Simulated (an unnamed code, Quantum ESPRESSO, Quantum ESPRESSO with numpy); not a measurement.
# CsCuCl2 (invented, started as alpha-NaFeO2): band edges in two programs, part 3 of 4

How far can the band-edge numbers of CsCuCl2 (invented, started as alpha-NaFeO2) be trusted? Compute them twice, with different programs.

Quantum ESPRESSO 7.5 and the unnamed code; DFT PBE, scalar-relativistic, plane waves, GBRV ultrasoft pseudopotentials (the session's first sound run).

So far, gap on the ground-state mesh (eV): step 2 (ground state, Quantum ESPRESSO) 1.26.

## (4) Effective masses, Quantum ESPRESSO

Central differences along 13 directions give the curvature at each extremum. Two step lengths are used, which the caption names.

The input, bands.in:

```
 &control
  verbosity = 'high'
    calculation='bands',
    prefix='x',
    outdir='./tmp',
    pseudo_dir='./pseudo',
 /
 &system
  nbnd = 31
    ibrav=0,
    nat=4,
    ntyp=3,
    ecutwfc=45.0,
    ecutrho=270.0,
    occupations='fixed',
 /
 &electrons
  diago_full_acc = .true.
  diago_thr_init = 1.0d-9
    conv_thr=1.0d-12,
    mixing_beta=0.7,
    electron_maxstep=100,
 /
ATOMIC_SPECIES
 Cs    132.9055  Cs.upf
 Cu     63.5460  Cu.upf
 Cl     35.4500  Cl.upf
CELL_PARAMETERS angstrom
     2.064596503    1.191995347    7.234960367
    -2.064596503    1.191995347    7.234960367
     0.000000000   -2.383990694    7.234960367
ATOMIC_POSITIONS crystal
 Cs     0.000000000   0.000000000   0.000000000
 Cu     0.500000000   0.500000000   0.500000000
 Cl     0.223806600   0.223806600   0.223806600
 Cl     0.776193400   0.776193400   0.776193400
K_POINTS crystal
 159
   0.000000000  0.000000000  0.000000000 1
   0.002628726 -0.002628726  0.000000000 1
   0.001517696  0.001517696 -0.003035391 1
   0.009211838  0.009211838  0.009211838 1
   0.002931963 -0.000785617 -0.002146346 1
   0.000785617 -0.002931963  0.002146346 1
   0.008372543  0.004654963  0.006513753 1
  -0.004654963 -0.008372543 -0.006513753 1
      [... 151 more points cut here ...]
```

The run is started by

```
$ OMP_NUM_THREADS=1 mpirun -n 4 pw.x -nk 4 -in bands.in > bands.out
```

Numbers of over 12 decimals in the logs are rounded to 6 here.

What it wrote:

```text
[banner, memory and clock lines left out]
Program PWSCF v.7.5

     Atomic positions and unit cell read from directory:
     ./tmp/x.save/

     Message from routine setup:
     using ibrav=0 with symmetry is DISCOURAGED, use correct ibrav instead

     G-vector sticks info

     bravais-lattice index     =            0
     lattice parameter (alat)  =      14.3952  a.u.
     unit-cell volume          =     720.9311 (a.u.)^3
     number of atoms/cell      =            4
     number of atomic types    =            3
     number of electrons       =        42.00
     number of Kohn-Sham states=           31
     kinetic-energy cutoff     =      45.0000  Ry
     charge density cutoff     =     270.0000  Ry
     Exchange-correlation=  SLA  PW   PBX  PBC
                           (   1   4   3   4   0   0   0)

     celldm(1)=  14.395207  celldm(2)=   0.000000  celldm(3)=   0.000000
     celldm(4)=   0.000000  celldm(5)=   0.000000  celldm(6)=   0.000000

     crystal axes: (cart. coord. in units of alat)
               a(1) = (   0.271029   0.156479   0.949767 )
               a(2) = (  -0.271029   0.156479   0.949767 )
               a(3) = (   0.000000  -0.312958   0.949767 )

     reciprocal axes: (cart. coord. in units 2 pi/alat)
               b(1) = (  1.844819  1.065107  0.350963 )
               b(2) = ( -1.844819  1.065107  0.350963 )
               b(3) = (  0.000000 -2.130214  0.350963 )

     PseudoPot. # 1 for Cs read from file:
     ./pseudo/Cs.upf
     Pseudo is Ultrasoft + core correction, Zval =  9.0
     Using radial grid of  905 points,  6 beta functions with:
                l(1) =   0
                l(2) =   0
                l(3) =   1
                l(4) =   1
                l(5) =   2
                l(6) =   2
     Q(r) pseudized with  6 coefficients,  rinner =    1.500   1.500   1.500
                                                       1.500   1.500

     PseudoPot. # 2 for Cu read from file:
     ./pseudo/Cu.upf
     Pseudo is Ultrasoft + core correction, Zval = 19.0
     Using radial grid of  867 points,  6 beta functions with:
                l(1) =   0
                l(2) =   0
                l(3) =   1
                l(4) =   1
                l(5) =   2
                l(6) =   2
     Q(r) pseudized with  8 coefficients,  rinner =    1.150   1.150   1.150
                                                       1.150   1.150

     PseudoPot. # 3 for Cl read from file:
     ./pseudo/Cl.upf
     Pseudo is Ultrasoft + core correction, Zval =  7.0
     Using radial grid of  909 points,  6 beta functions with:
                l(1) =   0
                l(2) =   0
                l(3) =   1
                l(4) =   1
                l(5) =   2
                l(6) =   2
     Q(r) pseudized with  8 coefficients,  rinner =    1.300   1.300   1.300
                                                       1.300   1.300

     atomic species   valence    mass     pseudopotential
     Cs                9.00   132.90550     Cs( 1.00)
     Cu               19.00    63.54600     Cu( 1.00)
     Cl                7.00    35.45000     Cl( 1.00)

     12 Sym. Ops., with inversion, found

   Cartesian axes

     site n.     atom                  positions (alat units)
         1        Cs     tau(   1) = (   0.0000000   0.0000000   0.0000000  )
         2        Cu     tau(   2) = (   0.0000000   0.0000000   1.4246506  )
         3        Cl     tau(   3) = (   0.0000000   0.0000000   0.6376924  )
         4        Cl     tau(   4) = (   0.0000000  -0.0000000   2.2116089  )

   Crystallographic axes

     site n.     atom                  positions (cryst. coord.)
         1        Cs     tau(   1) = (  0.0000000  0.0000000  0.0000000  )
         2        Cu     tau(   2) = (  0.5000000  0.5000000  0.5000000  )
         3        Cl     tau(   3) = (  0.2238066  0.2238066  0.2238066  )
         4        Cl     tau(   4) = (  0.7761934  0.7761934  0.7761934  )

     number of k points=   159
                       cart. coord. in units 2pi/alat
        k(    1) = (   0.0000000   0.0000000   0.0000000), wk =   0.0125786
        k(    2) = (   0.0096990   0.0000000   0.0000000), wk =   0.0125786
        k(    3) = (   0.0000000   0.0096990   0.0000000), wk =   0.0125786
        k(    4) = (   0.0000000   0.0000000   0.0096990), wk =   0.0125786
        k(    5) = (   0.0068583   0.0068583   0.0000000), wk =   0.0125786
        k(    6) = (   0.0068583  -0.0068583  -0.0000000), wk =   0.0125786
        [...]

                       cryst. coord.
        k(    1) = (   0.0000000   0.0000000   0.0000000), wk =   0.0125786
        k(    2) = (   0.0026287  -0.0026287  -0.0000000), wk =   0.0125786
        k(    3) = (   0.0015177   0.0015177  -0.0030354), wk =   0.0125786
        k(    4) = (   0.0092118   0.0092118   0.0092118), wk =   0.0125786
        k(    5) = (   0.0029320  -0.0007856  -0.0021463), wk =   0.0125786
        k(    6) = (   0.0007856  -0.0029320   0.0021463), wk =   0.0125786
        [...]

     Dense  grid:    54101 G-vectors     FFT dimensions: (  75,  75,  75)

     Smooth grid:    29387 G-vectors     FFT dimensions: (  64,  64,  64)

     The potential is recalculated from file :
     ./tmp/x.save/charge-density

     negative rho (up, down):  2.932E-02 0.000E+00
     Starting wfcs are   34 randomized atomic wfcs

     Band Structure Calculation
     Davidson diagonalization with overlap

     Computing kpt #:     1  of    40 on this pool

     Computing kpt #:     2  of    40 on this pool

     Computing kpt #:     3  of    40 on this pool

     Computing kpt #:     4  of    40 on this pool

     Computing kpt #:     5  of    40 on this pool

     Computing kpt #:     6  of    40 on this pool

     Computing kpt #:     7  of    40 on this pool

     Computing kpt #:     8  of    40 on this pool

     Computing kpt #:     9  of    40 on this pool

     Computing kpt #:    10  of    40 on this pool

     Computing kpt #:    11  of    40 on this pool

     Computing kpt #:    12  of    40 on this pool

     Computing kpt #:    13  of    40 on this pool

     Computing kpt #:    14  of    40 on this pool

     Computing kpt #:    15  of    40 on this pool

     Computing kpt #:    16  of    40 on this pool

[...]
Computing kpt #:    33  of    40 on this pool

     Computing kpt #:    34  of    40 on this pool

     Computing kpt #:    35  of    40 on this pool

     Computing kpt #:    36  of    40 on this pool

     Computing kpt #:    37  of    40 on this pool

     Computing kpt #:    38  of    40 on this pool

     Computing kpt #:    39  of    40 on this pool

     Computing kpt #:    40  of    40 on this pool

     ethr =  1.00E-09,  avg # of iterations = 57.3

     End of band structure calculation

          k = 0.0000 0.0000 0.0000 (  3695 PWs)   bands (ev):

  -103.8108 -61.3170 -61.2418 -61.2418 -15.7272  -9.0845  -8.6535  -2.3649
    -2.0580  -2.0580   1.7671   2.7204   2.7204   3.5475   3.5475   3.9178
     5.7303   5.7303   5.8101   6.4139   6.4139   7.7192   9.3819  10.4312
    11.2169  11.2169  13.1057  13.1057  13.2343  13.2343  13.9684

          k = 0.0097 0.0000 0.0000 (  3693 PWs)   bands (ev):

  -103.8108 -61.3170 -61.2418 -61.2418 -15.7271  -9.0845  -8.6534  -2.3649
    -2.0583  -2.0580   1.7672   2.7203   2.7204   3.5470   3.5474   3.9176
     5.7303   5.7304   5.8102   6.4139   6.4139   7.7199   9.3823  10.4311
    11.2170  11.2173  13.1021  13.1052  13.2346  13.2353  13.9711

          k = 0.0000 0.0097 0.0000 (  3693 PWs)   bands (ev):

  -103.8108 -61.3170 -61.2418 -61.2418 -15.7271  -9.0845  -8.6534  -2.3649
    -2.0583  -2.0580   1.7672   2.7203   2.7204   3.5470   3.5474   3.9176
     5.7303   5.7304   5.8102   6.4138   6.4139   7.7199   9.3823  10.4311
    11.2170  11.2173  13.1021  13.1052  13.2345  13.2353  13.9711

          k = 0.0000 0.0000 0.0097 (  3695 PWs)   bands (ev):

  -103.8108 -61.3170 -61.2418 -61.2418 -15.7272  -9.0846  -8.6534  -2.3650
    -2.0580  -2.0580   1.7673   2.7204   2.7204   3.5474   3.5474   3.9173
     5.7303   5.7303   5.8101   6.4139   6.4139   7.7198   9.3817  10.4308
    11.2170  11.2170  13.0947  13.0947  13.2459  13.2459  13.9689

     [... levels at further points cut ...]
          k = 0.0560 1.0091-0.2315 (  3671 PWs)   bands (ev):

  -103.8108 -61.3170 -61.2418 -61.2418 -15.5749  -8.7772  -8.6696  -3.1828
    -2.4025  -2.3581   1.5865   1.8390   2.6200   3.0570   3.1748   3.4748
     5.7121   5.8209   5.8652   6.2636   6.3888   8.9127   9.7241  10.6992
    12.5110  12.5740  13.1836  13.7332  14.5417  14.8390  15.4561

     XML data file, pseudopotentials, collected wavefunctions
```

Numbers from this step:

- gap: 1.262 eV
- least direct gap at the extrema: 1.305 eV

Principal masses from central differences at 0.008 and 0.03 1/Å; none where several bands meet, where no mass tensor could be fitted or where the gap at the point is too small for a parabola; 0.04 and 0.08 1/Å away from Γ, extrapolated to zero step, since the plane-wave count jumps with k. Band extrema:

```csv
band,point,k1,k2,k3,valleys in the zone,degeneracy,E - E_VBM (eV),direct gap there (eV),m1 (m_e),m2 (m_e),m3 (m_e),DOS mass of one valley (m_e),conductivity mass (m_e),non-parabolicity (1/eV)
conduction,Γ,0,0,0,1,1,1.262,1.305,0.336,0.336,0.408,0.358,0.357,-
valence,T,-0.5,-0.5,-0.5,1,2,0,2.302,-,-,-,-,-,-
valence,L,0,0,-0.5,3,1,-0.0604,2.488,1.5,4.27,16.3,4.71,3.12,-
```

Cartesian directions of the cell. Directional masses, by row:

```csv
band,point,branch from the edge,offset from the edge (eV),m along 100 (m_e),m along 010 (m_e),m along 001 (m_e),m along 110 (m_e),m along 101 (m_e),m along 011 (m_e),m along 111 (m_e)
conduction,Γ,1,0,0.336,0.336,0.41,0.337,0.368,0.368,0.356
valence,T,1,0,3.75,3.75,6.85,3.72,5.79,3.2,6.76
valence,T,2,0,1.13,1.13,6.85,1.12,1.81,2.44,1.38
valence,L,1,0,1.5,8.3,5.73,2.53,2.38,4.32,2.67
```

The refined gap is 1.262 eV, within a few meV of the value on the ground-state mesh. Spin–orbit coupling is left out, and with these heavy atoms it can move the edges and change the masses.

## (5) Transport from the interpolated bands, Quantum ESPRESSO

Boltzmann transport with one relaxation time: doping only moves the chemical potential, and τ drops out of the Seebeck and Hall coefficients.

This step: DFT PBE, scalar-relativistic, plane waves, GBRV ultrasoft pseudopotentials (Quantum ESPRESSO with numpy post-processing).

This step gave:

```yaml
hole_density_of_states_mass_at_300_k: 10.1 m_e, all valleys
electron_density_of_states_mass_at_300_k: 0.369 m_e, all valleys; rough where light
gap_used: 1.262 eV
```

Mean of the diagonal. The Seebeck coefficient by n-type doping:

```csv
n-type doping (cm^-3),300 K (μV/K),600 K (μV/K),900 K (μV/K)
1.0e17,-562,-652,-633
1.0e18,-365,-454,-505
3.0e18,-273,-360,-413
1.0e19,-178,-260,-311
3.0e19,-104,-174,-222
1.0e20,-51.3,-97,-135
3.0e20,-25.4,-50.7,-74.8
1.0e21,-11.9,-23.3,-34.9
```

Mean of the diagonal. Seebeck coefficient against p-type doping:

```csv
p-type doping (cm^-3),300 K (μV/K),600 K (μV/K),900 K (μV/K)
1.0e17,983,1048,-639
1.0e18,784,865,76.8
3.0e18,690,770,617
1.0e19,586,666,669
3.0e19,492,572,591
1.0e20,389,468,489
3.0e20,299,374,394
1.0e21,207,271,289
```

The hot, lightly doped rows show conduction by both carriers. Its onset is set by the gap, which a semilocal level does not get right.

Settings: bands on 12×12×12 points, 1082 star functions (5 a point), sums on 88×88×88; no shift of the gap.

## (6) Deformation potentials, Quantum ESPRESSO

Levels of different cells share no zero. Differences between bands need none; single edges are taken against the potential at the nuclei and a deep semicore band.

Numbers from this step:

```yaml
modulus_for_uniform_scaling_voigt: 28 GPa
conduction_volume_potential: -4.057 eV, from the deepest semicore band
valence_volume_potential: -1.393 eV, from the deepest semicore band
bulk_modulus: 27.1 GPa
volume_deformation_potential_of_the_gap: -2.664 eV, dE_gap/dlnV
pressure_coefficient_of_the_gap: 88.5 meV/GPa
```

Central differences at +-0.01; hydro per unit volume strain; mean over a degenerate set; potential at the nuclei: smooth potential under a Gaussian of 0.2 Å, mean over atoms; neither reference gives absolute potentials. Deformation, by row:

```csv
strain,band,point,kx (Å⁻¹),ky (Å⁻¹),kz (Å⁻¹),"dE/d(strain), from the electrostatic potential at the nuclei (eV)",the same from the deepest semicore band (eV),lowest branch less the mean (eV),highest branch less the mean (eV)
hydro,conduction,Γ,0,0,0,-3.673,-4.057,-,-
hydro,valence,T,0,0,-0.434,-1.009,-1.393,0,0
zz,conduction,Γ,0,0,0,-2.66,-5.67,-,-
zz,valence,T,0,0,-0.434,1.224,-1.786,0,0
```

One per cent more volume, by uniform scaling, moves the gap of 1.26 eV by -27 meV.

## (7) Bands over the whole zone, the unnamed code

This step: DFT PBE, scalar-relativistic, plane waves, PAW; PAW set soft_1 (unnamed code).

The input, input.yaml:

```yaml
crystal:
  lattice:
    - [2.0645965032, 1.1919953469, 7.234960367]
    - [-2.0645965032, 1.1919953469, 7.234960367]
    - [0.0, -2.3839906938, 7.234960367]
  atoms:
    - { symbol: Cs, position: [0.0, 0.0, 0.0] }
    - { symbol: Cu, position: [0.5, 0.5, 0.5] }
    - { symbol: Cl, position: [0.2237176863, 0.2237176863, 0.2237176863] }
    - { symbol: Cl, position: [0.7762823137, 0.7762823137, 0.7762823137] }
kpoints:
  mp_grid: { grid: [9, 9, 9] }
  band_path:
    path:
      - [[0.0, 0.0, 0.0], [0.5, 0.5, 0.5], [0.81523721, 0.18476279, 0.5]]
      - [[0.5, -0.18476279, 0.18476279], [0.5, 0.0, 0.0], [0.0, 0.0, 0.0], [0.3423814, -0.3423814, 0.0]]
      - [[0.6576186, 0.0, 0.3423814], [0.5, 0.0, 0.5], [0.0, 0.0, 0.0]]
    npoints: 8
hamiltonian:
  xc: pbe
  pseudopotentials: { kind: paw, paw: { folder: soft_1 } }
scf:
  occupations: { method: gaussian, width: 0.01 }
  n_extra_bands: 10
output:
  eigenvalues: true
  boltztrap: { nscf_kmesh: [12, 12, 12] }
checkpoint:
  read: start.run
  write: ck
  compress: false
  write_wavefunctions: false
  write_every: 100000
```

The run is started by

```
$ dft run input.yaml --threads 4 --pin off --max-ram 9216MiB --backend cpu --events-out ev --progress --plain --runs-dir out
```

What it wrote:

```text
Warning: checkpoint.read: basis.xc_grid differs: saved 2, current 1 (points along each axis for each point of the dense box; where the key is left out runs that use forces, runs that use the stress, dielectric runs by a finite field, finite-displacement phonons, runs of phonons.displacement_patterns under a GGA or a meta-GGA, phonons by method: dfpt, dielectric runs by the response, runs on support functions, runs on [...]
[...]
--- Band table (eV; the first three rows and the last of 85) ---
  k-point 0: bands = [... 17 lower, 5.7433, 5.8160, 6.4381, 6.4381, 7.7348, 9.3908, 10.4480, 11.2223, ... 6 higher]
  k-point 1: bands = [... 17 lower, 5.7793, 5.8464, 6.3978, 6.4214, 8.1345, 9.5880, 10.3381, 11.3505, ... 6 higher]
  k-point 2: bands = [... 17 lower, 5.8456, 5.8764, 6.2851, 6.3950, 8.8869, 9.6234, 10.4969, 11.8038, ... 6 higher]
  k-point 84: bands = [... 17 lower, 5.7805, 5.8434, 6.3803, 6.4445, 8.8187, 9.1150, 10.1708, 10.9327, ... 6 higher]
[key lines of the parts left out:]
SCF converged after 3 iterations
Free energy (F): -14458.886003 eV
Fermi energy:    7.107777 eV
```

Wall time 9.6 s (4 threads); peak memory 0.57 GiB.

This step gave:

* free energy: -14458.8860 eV
* energy per atom: -3614.7215 eV
* volume per atom: 26.71 Å³/atom
* gap on the ground-state mesh: 1.254 eV
* direct gap on the ground-state mesh: 1.297 eV

The electronic bands at the labelled points (eV, zero at the Fermi level of the run; v1 is the highest filled band, c1 the lowest empty one):

```csv
point,v4,v3,v2,v1,c1,c2,c3,c4
Γ,-1.36,-1.29,-0.67,-0.67,0.63,2.28,3.34,4.12
halfway,-1.36,-1.29,-0.65,-0.65,1.01,2.11,3.11,4.16
T,-1.36,-1.29,-0.63,-0.63,1.67,1.76,2.77,4.21
halfway,-1.26,-1.24,-0.86,-0.72,2.15,2.82,3.06,4.03
H2,-1.20,-1.19,-0.85,-0.81,2.91,3.47,3.72,4.83
jump to H0,-1.20,-1.19,-0.85,-0.81,2.91,3.47,3.72,4.83
halfway,-1.22,-1.21,-0.84,-0.82,2.51,2.76,4.21,4.58
L,-1.28,-1.23,-0.82,-0.69,1.78,2.67,3.54,5.44
halfway,-1.25,-1.23,-0.85,-0.72,1.93,2.42,3.58,4.68
Γ,-1.36,-1.29,-0.67,-0.67,0.63,2.28,3.34,4.12
halfway,-1.24,-1.24,-0.84,-0.79,2.28,2.76,3.32,4.58
S0,-1.20,-1.19,-0.86,-0.81,2.90,3.54,3.67,4.92
jump to S2,-1.20,-1.19,-0.86,-0.81,2.90,3.54,3.67,4.92
halfway,-1.24,-1.21,-0.87,-0.75,2.28,2.71,4.33,4.74
F,-1.28,-1.23,-0.89,-0.74,1.77,2.36,4.25,4.85
halfway,-1.25,-1.23,-0.80,-0.70,2.06,2.61,3.26,4.36
Γ,-1.36,-1.29,-0.67,-0.67,0.63,2.28,3.34,4.12
```

The path shows an indirect gap of 1.25 eV (valence top at T, conduction bottom at Γ). The least direct gap is 1.30 eV.

(Continued in part 4 of 4.)

[Launcher and loader lines and one remark on files are left out of these logs.]

[Logs are printed without paths, hosts, clocks, repeated set-up lines and the standing remarks that a program may print on its own settings, such as how far it seeks lower states.]

[Hosts, paths, dates, database ids (printed as entryN), source tags and the programs' standing remarks are cut or masked in the printed files.]
